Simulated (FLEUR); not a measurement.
**1 ML Co on Au(111), 3 substrate layers: from one collinear state to anisotropy**

Aim: the anisotropy of 1 ML Co on Au(111), 3 substrate layers from single passes in the potential of one collinear state.

Main program and level: FLEUR MaX-R8.1; PBE; all-electron FLAPW film, Dirac cores, scalar-relativistic bands.

## (1) The structure

The cell holds 4 atoms: 3 Au and 1 Co. Its edges and angles: a = 2.884 Å, b = 2.884 Å, c = 20.824 Å, α = 90.0°, β = 90.0°, γ = 120.0°. Pseudomorphic film, hard-sphere layer spacings, unrelaxed. Vacuum lies along c.

Coordinates:

```cif
data_structure
_symmetry_space_group_name_H-M 'P 1'
_symmetry_Int_Tables_number 1
_cell_length_a 2.8837
_cell_length_b 2.8837
_cell_length_c 20.8245
_cell_angle_alpha 90.000
_cell_angle_beta 90.000
_cell_angle_gamma 120.000
_cell_volume 149.97
loop_
_atom_site_label
_atom_site_type_symbol
_atom_site_fract_x
_atom_site_fract_y
_atom_site_fract_z
_atom_site_occupancy
Au1 Au 0.00000 0.00000 0.33614 1
Au2 Au 0.66667 0.33333 0.44921 1
Au3 Au 0.33333 0.66667 0.56228 1
Co4 Co 0.00000 0.00000 0.66386 1
```

## (2) Reference state

The force theorems are single passes in this state's potential, so it has to be converged first.

No symmetry is used, so that later steps may turn the spins freely; k and −k are joined. FLEUR takes the sheet as a true film: the images along c are dropped, heights are typed in bohr, and the vacuum on both sides is semi-infinite. inpgen writes inp.xml from crystal.txt; cutoffs, mixing, functional, smearing and local orbitals are then set in the file. The k list scf (kpts.xml, not shown) is a Γ-centred 10×10×1 mesh; where the ranks do not divide the number of points, some are split in two of half the weight.

inp.xml

```
<?xml version="1.0" encoding="UTF-8" standalone="no"?>
<fleurInput fleurInputVersion="0.39">
   <comment>
      CoAu3
   </comment>
   <calculationSetup>
      <cutoffs Kmax="3.6" Gmax="10.8" GmaxXC="10.8" numbands="0"/>
      <scfLoop itmax="150" minDistance="0.00002" maxIterBroyd="15" imix="Anderson" alpha="0.03" precondParam="0.0" spinf="2.0" sdNocoIR="T"/>
      <coreElectrons ctail="F" frcor="F" kcrel="0" coretail_lmax="0"/>
      <xcFunctional name="pbe" relativisticCorrections="F"/>
      <magnetism jspins="2" l_noco="F" l_ss="F">
         <qss>0.0 0.0 0.0</qss>
         <mtNocoParams l_mperp="F" l_mtNocoPot="F" l_relaxSQA="F" mag_mixing_scheme="0" mix_RelaxWeightOffD="1.0" l_constrained="F" mix_constr="1.0"/>
         <sourceFreeMag l_sourceFree="F" l_scaleMag="F" mag_scale="1.0"/>
      </magnetism>
      <soc l_soc="F" theta="0.0" phi="0.0" spav="F"/>
      <expertModes spex="0" secvar="F"/>
      <geometryOptimization l_f="F" forcealpha="1.0" forcemix="BFGS" epsdisp="0.00001" epsforce="0.00001"/>
      <ldaU l_linMix="F" mixParam="0.05" spinf="1.0"/>
   </calculationSetup>
   <cell>
      <bzIntegration valenceElectrons="68.0" mode="hist" fermiSmearingEnergy="0.00183747">
         <kPointListSelection listName="scf"/>
         <xi:include xmlns:xi="http://www.w3.org/2001/XInclude" href="kpts.xml"> </xi:include>
      </bzIntegration>
      <xi:include xmlns:xi="http://www.w3.org/2001/XInclude" href="sym.xml"> </xi:include>
      <filmLattice scale="1.0" dVac="18.54" dTilda="21.04">
         <bravaisMatrixFilm>
            <row-1>    5.4494027270181657     0.0000001156701361</row-1>
            <row-2>   -2.7247014636929130     4.7193211392160981</row-2>
         </bravaisMatrixFilm>
         <vacuumEnergyParameters vacuum="1" spinUp="-.25" spinDown="-.25"/>
         <vacuumEnergyParameters vacuum="2" spinUp="-.25" spinDown="-.25"/>
      </filmLattice>
   </cell>
   <atomSpecies>
      <species name="Gold (Au)" element="Au" atomicNumber="79">
         <mtSphere radius="2.42" gridPoints="801" logIncrement="0.017"/>
         <atomicCutoffs lmax="10" lnonsphr="8"/>
         <electronConfig flipSpins="F">
            <coreConfig>(1s1/2) (2s1/2) (2p1/2) (2p3/2) (3s1/2) (3p1/2) (3p3/2) (4s1/2) (3d3/2) (3d5/2) (4p1/2) (4p3/2) (5s1/2) (4d3/2) (4d5/2) (4f5/2) (4f7/2)</coreConfig>
            <valenceConfig>(5p1/2) (5p3/2) (6s1/2) (5d3/2) (5d5/2)</valenceConfig>
            <stateOccupation state="(6s1/2)" spinUp="0.500000" spinDown="0.500000"/>
         </electronConfig>
         <energyParameters s="6" p="6" d="5" f="5"/>
         <lo type="SCLO" l="1" n="5" eDeriv="0"/>
      </species>
      <species name="Cobalt (Co2.001" element="Co" atomicNumber="27">
         <mtSphere radius="2.42" gridPoints="801" logIncrement="0.015"/>
         <atomicCutoffs lmax="10" lnonsphr="8"/>
         <electronConfig flipSpins="F">
            <coreConfig>(1s1/2) (2s1/2) (2p1/2) (2p3/2)</coreConfig>
            <valenceConfig>(3s1/2) (3p1/2) (3p3/2) (4s1/2) (3d3/2) (3d5/2)</valenceConfig>
            <stateOccupation state="(3d3/2)" spinUp="1.5005" spinDown="1.2995"/>
            <stateOccupation state="(3d5/2)" spinUp="3.0" spinDown="1.2"/>
         </electronConfig>
         <energyParameters s="4" p="4" d="3" f="4"/>
         <lo type="SCLO" l="0" n="3" eDeriv="0"/>
         <lo type="SCLO" l="1" n="3" eDeriv="0"/>
      </species>
   </atomSpecies>
   <atomGroups>
      <atomGroup species="Gold (Au)">
         <filmPos label="                   1">.0000000000 .0000000000 -6.4481936802</filmPos>
         <force calculate="T" relaxXYZ="TTT"/>
         <nocoParams  alpha="0.0" beta="0.0"/>
      </atomGroup>
      <atomGroup species="Gold (Au)">
         <filmPos label="                   2">-1.000/3.000 1.000/3.000 -1.9986382067</filmPos>
         <force calculate="T" relaxXYZ="TTT"/>
         <nocoParams  alpha="0.0" beta="0.0"/>
      </atomGroup>
      <atomGroup species="Gold (Au)">
         <filmPos label="                   3">1.000/3.000 -1.000/3.000 2.4508779143</filmPos>
         <force calculate="T" relaxXYZ="TTT"/>
         <nocoParams  alpha="0.0" beta="0.0"/>
      </atomGroup>
      <atomGroup species="Cobalt (Co2.001">
         <filmPos label="                   4">.0000000000 .0000000000 6.4481936802</filmPos>
         <force calculate="T" relaxXYZ="TTT"/>
         <nocoParams  alpha="0.0" beta="0.0"/>
      </atomGroup>
   </atomGroups>
   <output dos="F" band="F" slice="F">
      <bandDOS minEnergy="-.5*Htr" maxEnergy="0.5*Htr" sigma="0.015" storeEVData="T"/>
      <plotting iplot="0" polar="F">
         <plot TwoD="T" vec1="  1.0  0.0  0.0" vec2="  0.0  1.0  0.0" vec3="  0.0  0.0  1.0" zero="  0.0  0.0 -0.5" file="plot"/>
      </plotting>
      <moessbauerParams electricFieldGradient="F" isomerShift="F" coreHyperfine="F" valenceHyperfine="F"/>
   </output>
</fleurInput>
```

crystal.txt

```
CoAu3
&input film=T cartesian=F /
2.88369973621  0.00000006121  0.00000000000
-1.44184992112  2.49735719784  0.00000000000
0.00000000000  0.00000000000  1.00000000000
1.8897261246
1.0 1.0 1.0

4
79 0.00000000000  0.00000000000  -6.44819368024
79 0.66666666667  0.33333333333  -1.99863820668
79 0.33333333333  0.66666666667  2.45087791431
27 0.00000000000  0.00000000000  6.44819368024 : 2.001

&kpt div1=10 div2=10 div3=1 gamma=T /
```

Launch:

```sh
$ OMP_NUM_THREADS=1 inpgen -f crystal.txt -nosym -noco > inpgen.log  # inp.xml is then edited as shown
$ OMP_NUM_THREADS=1 mpirun -n 4 fleur_MPI > fleur.log
```

Output:

```text
Welcome to FLEUR        (www.flapw.de)
      MaX-Release 8.1          (www.max-centre.eu)

 ========== k-point set info ==========
 Selected k-point list: scf
 k-point list type: mesh
 0 x 0 x 0
 Number of k points: 52

 ------------Calculation Setup---------------------------
 Number of MPI-tasks      :            4
 Number of PE/node        :            4
 Number of OMP-threads    :            1
 k-points in parallel     :            4
 pe's per k-point         :            1
 No of k-point loops      :           13
 Eigenvalue solver        :       lapack
 Number of basis functions:          463
 Approximate size of matrices (H+S) per k-point:         0.006 GB
 --------------------------------------------------------
 Iteration:     1   Distance:      43.25709187 me/bohr^3
 Iteration:     2   Distance:      31.87690899 me/bohr^3
 Iteration:     3   Distance:      22.79732325 me/bohr^3
 Iteration:     4   Distance:      19.60511078 me/bohr^3
 Iteration:     5   Distance:      10.26237174 me/bohr^3
 Iteration:     6   Distance:      14.02023380 me/bohr^3
 Iteration:     7   Distance:       7.28168811 me/bohr^3
 Iteration:     8   Distance:       4.99302268 me/bohr^3
 Iteration:     9   Distance:       5.30787496 me/bohr^3
 Iteration:    10   Distance:       4.25731143 me/bohr^3
[... 47 iterations left out ...]
 Iteration:    58   Distance:       0.00009871 me/bohr^3
 Iteration:    59   Distance:       0.00010429 me/bohr^3
 Iteration:    60   Distance:       0.00015148 me/bohr^3
 Iteration:    61   Distance:       0.00011429 me/bohr^3
 Iteration:    62   Distance:       0.00011007 me/bohr^3
 Iteration:    63   Distance:       0.00006701 me/bohr^3
 Iteration:    64   Distance:       0.00006270 me/bohr^3
 Iteration:    65   Distance:       0.00005358 me/bohr^3
 Iteration:    66   Distance:       0.00002921 me/bohr^3
 Iteration:    67   Distance:       0.00001036 me/bohr^3

 ********************************************************************
 Run finished successfully
 Stop message:
   all done
 ********************************************************************

--- out.xml (last complete iteration) ---
<iteration numberForCurrentRun="   67" overallNumber="   67">
         [... left out ...]
         <bandgap value="0.0036750978" units="eV"/>
         <sumValenceSingleParticleEnergies value="-75.0836212304" units="Htr"/>
         <FermiEnergy value="-0.1757429412" units="Htr"/>
         <valenceDensity>
            <mtCharges spin="1">
               <mtCharge atomType="1" total="7.5728399" s="0.2289082" p="3.0903717" d="4.2411559" f="0.0097505"/>
               <mtCharge atomType="2" total="7.6040716" s="0.2229468" p="3.1201247" d="4.2439044" f="0.0135367"/>
               <mtCharge atomType="3" total="7.6180914" s="0.2338793" p="3.1290237" d="4.2380093" f="0.0135850"/>
               <mtCharge atomType="4" total="8.9156721" s="1.1878269" p="3.1085532" d="4.6093036" f="0.0073679"/>
            </mtCharges>
            <mtCharges spin="2">
               <mtCharge atomType="1" total="7.5754186" s="0.2336523" p="3.0898351" d="4.2395192" f="0.0097662"/>
               <mtCharge atomType="2" total="7.6009592" s="0.2259620" p="3.1165670" d="4.2413736" f="0.0135139"/>
               <mtCharge atomType="3" total="7.5982368" s="0.2422645" p="3.1383636" d="4.2002118" f="0.0139739"/>
               <mtCharge atomType="4" total="6.9639850" s="1.1950972" p="3.1333861" d="2.6250392" f="0.0078441"/>
            </mtCharges>
            <spinDependentCharge spin="1" total="34.9251157" interstitial="3.1220886" mtSpheres="31.7106751" vacuum1="0.0368000" vacuum2="0.0555520"/>
            <spinDependentCharge spin="2" total="33.0748847" interstitial="3.2237928" mtSpheres="29.7385996" vacuum1="0.0557880" vacuum2="0.0567043"/>
            <totalCharge value="68.0000003164"/>
         </valenceDensity>
         [... left out ...]
         <allElectronCharges>
            <spinDependentCharge spin="1" total="132.9251157" interstitial="3.1235808" mtSpheres="129.7091829" vacuum1="0.0368000" vacuum2="0.0555520"/>
            <spinDependentCharge spin="2" total="131.0748847" interstitial="3.2252858" mtSpheres="127.7371066" vacuum1="0.0557880" vacuum2="0.0567043"/>
            <totalCharge value="264.0000003407"/>
         </allElectronCharges>
         <magneticMomentsInMTSpheres units="muBohr">
            <globalMagMoment atomType="1" vec="0.00000   0.00000  -0.00258"/>
            <localMagMoment atomType="1" vec="0.00000   0.00000  -0.00258"/>
            <globalMagMoment atomType="2" vec="0.00000   0.00000   0.00311"/>
            <localMagMoment atomType="2" vec="0.00000   0.00000   0.00311"/>
            <globalMagMoment atomType="3" vec="0.00000   0.00000   0.01986"/>
            <localMagMoment atomType="3" vec="0.00000   0.00000   0.01986"/>
            <globalMagMoment atomType="4" vec="0.00000   0.00000   1.95169"/>
            <localMagMoment atomType="4" vec="0.00000   0.00000   1.95169"/>
         </magneticMomentsInMTSpheres>
         <moessbauerParams unitsHFF="kG" unitsIS="e/bohr^3" unitsEFG="Htr/bohr^2">
         </moessbauerParams>
         <totalEnergy value="   -58537.1766308057" units="Htr">
            <sumOfEigenvalues value="   -36079.2621844219">
               <coreElectrons value="-36004.1785631915"/>
               <valenceElectrons value="-75.0836212304"/>
            </sumOfEigenvalues>
            <densityCoulombPotentialIntegral value="-101646.7503882167"/>
            <densityEffectivePotentialIntegral value="-103159.2921209683"/>
            <chargeDenXCDenIntegral value="-1156.2014069109"/>
            <FockExchangeEnergyValence value="0.0000000000"/>
            <FockExchangeEnergyCore value="0.0000000000"/>
            <atomTypeDependentContributions atomType="1">
               <electronNucleiInteractionDifferentMTs value="23966.5746540001"/>
               <MadelungTerm value="-22.4617620983"/>
            </atomTypeDependentContributions>
            <atomTypeDependentContributions atomType="2">
               <electronNucleiInteractionDifferentMTs value="23967.6961024503"/>
               <MadelungTerm value="-21.0104677953"/>
            </atomTypeDependentContributions>
            <atomTypeDependentContributions atomType="3">
               <electronNucleiInteractionDifferentMTs value="23967.6700392856"/>
               <MadelungTerm value="-20.8789153629"/>
            </atomTypeDependentContributions>
            <atomTypeDependentContributions atomType="4">
               <electronNucleiInteractionDifferentMTs value="1667.1162872370"/>
               <MadelungTerm value="-4.2217381032"/>
            </atomTypeDependentContributions>
            <tkbTimesEntropy value="0.0011422045"/>
            <freeEnergy value="-58537.1777730102"/>
            <extrapolationTo0K value="-58537.1772019079"/>
         </totalEnergy>
         <densityConvergence units="me/bohr^3">
            <chargeDensity spin="1" distance="0.0000044264"/>
            <chargeDensity spin="2" distance="0.0000086249"/>
            <overallChargeDensity distance="0.0000103596"/>
            <spinDensity distance="0.0000089802"/>
         </densityConvergence>
      </iteration>
```

The job ended after 8.4 min (4 MPI ranks of Arm Neoverse V2, shared host; peak memory 1.1 GiB).

Spin moment in the muffin-tin sphere by atom:

| atom | spin moment in the muffin-tin sphere (μB) |
| --- | --- |
| Au1 | 0.00 |
| Au2 | 0.00 |
| Au3 | 0.02 |
| Co4 | 1.95 |

Read from the output:

```yaml
free_energy: -1592877.7541 eV
program_s_band_gap_on_this_mesh_in_a_metal_only_a_level_spacing: 0.003675 eV
magnetization: 1.850 μB
final_state: ferromagnetic
```

After 67 cycles the largest moment stands at 1.95 μB.

## (3) Anisotropy by the force theorem, rung 1

Anisotropy is a small difference, so it is taken from sums over occupied states at a frozen potential, where most errors cancel.

One pass with spin–orbit coupling for each direction, from the saved density. The k list mae (kpts.xml, not shown) is a Γ-centred 16×16×1 mesh.

inp.xml: that of step 2 with these lines changed.

```diff
@@ -6,4 +6,4 @@
    <calculationSetup>
-      <cutoffs Kmax="3.6" Gmax="10.8" GmaxXC="10.8" numbands="0"/>
-      <scfLoop itmax="150" minDistance="0.00002" maxIterBroyd="15" imix="Anderson" alpha="0.03" precondParam="0.0" spinf="2.0" sdNocoIR="T"/>
+      <cutoffs Kmax="3.6" Gmax="10.8" GmaxXC="10.8" numbands="132"/>
+      <scfLoop itmax="1" minDistance="0.00002" maxIterBroyd="15" imix="Anderson" alpha="0.03" precondParam="0.0" spinf="2.0" sdNocoIR="T"/>
       <coreElectrons ctail="F" frcor="F" kcrel="0" coretail_lmax="0"/>
@@ -15,3 +15,3 @@
       </magnetism>
-      <soc l_soc="F" theta="0.0" phi="0.0" spav="F"/>
+      <soc l_soc="T" theta="0.0" phi="0.0" spav="F"/>
       <expertModes spex="0" secvar="F"/>
@@ -22,3 +22,3 @@
       <bzIntegration valenceElectrons="68.0" mode="hist" fermiSmearingEnergy="0.00183747">
-         <kPointListSelection listName="scf"/>
+         <kPointListSelection listName="mae"/>
          <xi:include xmlns:xi="http://www.w3.org/2001/XInclude" href="kpts.xml"> </xi:include>
@@ -90,2 +90,5 @@
    </output>
+   <forceTheorem>
+      <MAE theta="0.0 1.5707963 1.5707963" phi="0.0 0.0 1.5707963"/>
+   </forceTheorem>
 </fleurInput>
```

Launch:

```sh
$ OMP_NUM_THREADS=1 mpirun -n 4 fleur_MPI -warn_only > fleur.log
```

Output:

```text
[banner, memory and clock lines left out]
Welcome to FLEUR        (www.flapw.de)
      MaX-Release 8.1          (www.max-centre.eu)

 ========== k-point set info ==========
 Selected k-point list: mae
 k-point list type: mesh
 0 x 0 x 0
 Number of k points: 256

 [... set-up left out ...]
 ********************************************************************
 Run finished successfully
 Stop message:
   Forcetheorem MAE
 ********************************************************************

--- out.xml (force theorem) ---
<Forcetheorem_MAE Angles="3" units="Htr">
            <Angle theta="0.0000000" phi="0.0000000" ev-sum="-75.206340636"/>
            <Angle theta="1.5707963" phi="0.0000000" ev-sum="-75.206382178"/>
            <Angle theta="1.5707963" phi="1.5707963" ev-sum="-75.206382120"/>
         </Forcetheorem_MAE>
```

Elapsed: 2 min, on 4 MPI ranks; peak memory 1.5 GiB; 7.9 min of CPU time.

Anisotropy energies, by row:

| axis | x | y | z | band energy less the first axis' (meV a cell) |
| --- | --- | --- | --- | --- |
| z | 0 | 0 | 1 | 0 |
| x | 1 | 0 | 0 | -1.13 |
| y | 0 | 1 | 0 | -1.129 |

Shape anisotropy is not in these numbers.

## (4) Energy against the direction of the moments, rung 2

A second rung shows how far the first can be trusted.

The k list mae (kpts.xml, not shown) is a Γ-centred 26×26×1 mesh.

inp.xml is that of step 3.

Output:

```text
[banner, memory and clock lines left out]
Welcome to FLEUR        (www.flapw.de)
      MaX-Release 8.1          (www.max-centre.eu)

 ========== k-point set info ==========
 Selected k-point list: mae
 k-point list type: mesh
 0 x 0 x 0
 Number of k points: 676

 [... set-up left out ...]
 ********************************************************************
 Run finished successfully
 Stop message:
   Forcetheorem MAE
 ********************************************************************

--- out.xml (force theorem) ---
<Forcetheorem_MAE Angles="3" units="Htr">
            <Angle theta="0.0000000" phi="0.0000000" ev-sum="-75.206414314"/>
            <Angle theta="1.5707963" phi="0.0000000" ev-sum="-75.206451665"/>
            <Angle theta="1.5707963" phi="1.5707963" ev-sum="-75.206451669"/>
         </Forcetheorem_MAE>
```

The job ended after 5.1 min (4 MPI ranks; peak memory 3.1 GiB).

Anisotropy energies, by row:

| axis | x | y | z | band energy less the first axis' (meV a cell) |
| --- | --- | --- | --- | --- |
| z | 0 | 0 | 1 | 0 |
| x | 1 | 0 | 0 | -1.016 |
| y | 0 | 1 | 0 | -1.016 |

[end of part 1 of 2]

[Logs and program files are shortened in this print: banners, set-up blocks, solver, clock and traceback lines can be left out without a mark of their own.]

[Logs are printed without paths, hosts, clocks, repeated set-up lines and the standing remarks that a program may print on its own settings, such as how far it seeks lower states.]

[Hosts, paths, dates, database ids (printed as entryN), source tags and the programs' standing remarks are cut or masked in the printed files.]

[Where a cell is said to come from a database of computed structures, the database is the Materials Project.]
